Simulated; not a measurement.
Computed results, one entry a study.

### BaAlPb (built on the sites of a database entry of BaAlGe): phonons and vibrational spectra

Symmetry: P-6m2, No. 187, hexagonal system. Conventional cell: a = 4.677 Å, b = 4.677 Å, c = 4.972 Å, α = 90.00°, β = 90.00°, γ = 120.00°. Ba has 6 Al at 3.67 Å and 6 Pb at 3.67 Å nearest. Nearest to Al lie 3 Pb at 2.70 Å and 6 Ba at 3.67 Å. Nearest to Pb lie 3 Al at 2.70 Å and 6 Ba at 3.67 Å. Farther neighbours are not listed.

```
method                                                  : DFT LDA, scalar-relativistic, plane waves, PAW
program                                                 : unnamed code
settings of one run                                     : cutoff 420 eV, 12×12×8 k-mesh, 3×3×2 q-mesh, Methfessel-Paxton occupations, smearing width 0.2 eV
cost                                                    : 3 runs, 11 min in all on 8 threads of Arm Neoverse V2, shared host (the runs of this entry)
notes                                                   : The structure was built from a prototype and need not be the compound’s stable phase. The program’s warnings: vibrations at or below zero. With no gap, or one that is small against the smearing, the frequencies hang on the k mesh and the smearing, most of all near Kohn anomalies. The phonon runs are without spin polarisation, although the cell has an odd electron count. Spin-orbit coupling is left out, which can matter for the heavy elements here. The starting cell was built on a prototype and not taken from a measurement, so the phase need not exist. [rest of the remark cut]
space group (within 0.01 Å)                             : P-6m2
volume per atom                                         : 31.4 Å³
electronic character                                    : no gap on this mesh
highest optical mode at the zone centre (no LO-TO term) : 282 cm⁻¹
lowest optical zone-centre mode                         : -60.4 cm⁻¹
lowest mode on the q mesh (acoustic modes at Γ apart)   : -95.1 cm⁻¹
highest frequency on the path or at a solved wavevector : 282 cm⁻¹
imaginary modes on the 3×3×2 q mesh                     : yes
```

Modes are clearly imaginary (beyond 10i cm⁻¹) at 6 of the 6 irreducible wavevectors, most at q = (0.333, 0.333, -0.5) (95.1i cm⁻¹), so this structure is not a minimum of the energy. The optical modes at Γ span -60 to 282 cm⁻¹ (negative means imaginary).

[Logs are printed without paths, hosts, clocks, repeated set-up lines and the standing remarks that a program may print on its own settings, such as how far it seeks lower states.]

[Hosts, paths, dates, database ids (printed as entryN), source tags and the programs' standing remarks are cut or masked in the printed files.]
